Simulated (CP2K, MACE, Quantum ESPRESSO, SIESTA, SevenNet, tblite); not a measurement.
# Counterpoise by hand: twisted blue phosphorene bilayer, 77.90° (124 atoms), CP2K double zeta, PBE+D3(BJ)

The cell holds 124 atoms (124 P). Recipe: blue phosphorene (a = 3.28 Å) under blue phosphorene (a = 3.28 Å), bilayer, commensurate cell of 31 unit cells a layer, twist 77.90 deg; facing planes 3.48 Å apart; 12 Å of vacuum; layers as built, displaced by a Gaussian of 0.01 Å.

Calculated with CP2K 2026.2: PBE+D3(BJ); DZVP-UZH, GTH-PBE potentials, 350 Ry; k-points Γ. All runs use one cell and frozen positions; the face is 288.8 Å².

| run | free energy (eV) |
| --- | --- |
| whole cell | -22249.601 |
| lower part alone | -11122.196 |
| upper part alone | -11122.168 |
| lower part, with the upper part's basis functions | -11122.663 |
| upper part, with the lower part's basis functions | -11122.635 |

**Question.** Find the interaction energy per area with and without counterpoise, and the basis set superposition error of each part.

**Working.**

Uncorrected: -22249.601 − (-11122.196) − (-11122.168) = -5.237 eV, or -18.1 meV/Å².

The added functions change the lower part by -11122.663 − (-11122.196) = -0.467 eV and the upper part by -11122.635 − (-11122.168) = -0.467 eV, both downwards, as a larger basis should.

Counterpoise: -22249.601 − (-11122.663) − (-11122.635) = -4.303 eV, or -14.9 meV/Å².

A plane-wave run of the same three cells (Quantum ESPRESSO, PBE+D3(BJ); plane waves, SSSP efficiency, 45/360 Ry; k-points Γ), whose basis doesn't follow the atoms, gives -4.217 eV, or -14.6 meV/Å². The uncorrected value lies 3.5 meV/Å² from it and the corrected one 0.3, on the same side.

Limits: the two programs also differ in potentials, and the geometry isn't a DFT minimum.

Measured cost of this study's runs, whether or not they are used above (PBE+D3(BJ), P, k-mesh 1×1×1), on shared hosts:

| program | run | atoms | basis | hardware | runs | wall time |
| --- | --- | --- | --- | --- | --- | --- |
| Quantum ESPRESSO's pw.x | SCF | 124 | – | 1 thread of Arm Neoverse V1 | 1 | 58 min |
| Quantum ESPRESSO's pw.x | SCF | 62 | – | 1 thread of Arm Neoverse V1 | 2 | 24 to 25 min each |

[Hosts, paths, dates, database ids (printed as entryN), source tags and the programs' standing remarks are cut or masked in the printed files.]

[This study's Quantum ESPRESSO runs used version 7.5.]
